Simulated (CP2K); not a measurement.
Two runs for the C K edge of fumaronitrile. Run A: CP2K XAS_TDP, all-electron GAPW, PBEh(45%), aug-cc-pVDZ, TDA, no relativity. Run B differs in one setting.

First lines with a strength over 0.0015. A:

| atom | energy (eV) | states | strength, one atom |
| --- | --- | --- | --- |
| C2 (bonded to C and N), 2 alike | 281.53 | 1 | 0.0219 |
|  | 282.46 | 1 | 0.0551 |
|  | 285.04 | 1 | 0.0434 |
|  | 285.69 | 1 | 0.0019 |
|  | 287.16 | 1 | 0.0020 |
| C3 (bonded to 2 C and H), 2 alike | 280.96 | 1 | 0.0462 |
|  | 285.52 | 1 | 0.0059 |
|  | 286.44 | 1 | 0.0023 |
|  | 286.72 | 1 | 0.0129 |
|  | 287.23 | 1 | 0.0151 |

B:

| atom | energy (eV) | states | strength, one atom |
| --- | --- | --- | --- |
| C2 (bonded to C and N), 2 alike | 267.26 | 1 | 0.0021 |
|  | 269.88 | 1 | 0.0043 |
|  | 270.26 | 1 | 0.0196 |
|  | 271.19 | 1 | 0.0066 |
|  | 271.58 | 1 | 0.0121 |
| C3 (bonded to 2 C and H), 2 alike | 268.00 | 1 | 0.0212 |
|  | 271.78 | 1 | 0.0027 |
|  | 272.10 | 1 | 0.0037 |
|  | 272.26 | 1 | 0.0019 |
|  | 272.59 | 2 | 0.0067 |

Question: Which was it: GW2X switched on, the basis, scalar relativity switched on, the functional?

The functional (functional from PBEh(45%) to PBE; the lines alone don't name the new value). A functional moves all lines by electronvolts and changes their spacings and strengths. Against PBEh(45%) in aug-cc-pVDZ, the leading lines move by -14.27 eV (C2, to 267.26) and -12.96 eV (C3, to 268.00); the strength of C2's goes from 0.0219 to 0.0021, so the two may not be the same state. The next line of C2 over the strength cut lies 2.62 eV higher, against 0.93.

Wall times of the underlying runs (CP2K, core-level spectrum, C4H2N2, 8 atoms, basis aug-cc-pVDZ), all on 2 threads of Arm Neoverse V1, shared host:

| level | wall time |
| --- | --- |
| PBEh(45%), all-electron | 71 s |
| PBE, all-electron | 60 s |

[Hosts, paths, dates, database ids (printed as entryN), source tags and the programs' standing remarks are cut or masked in the printed files.]
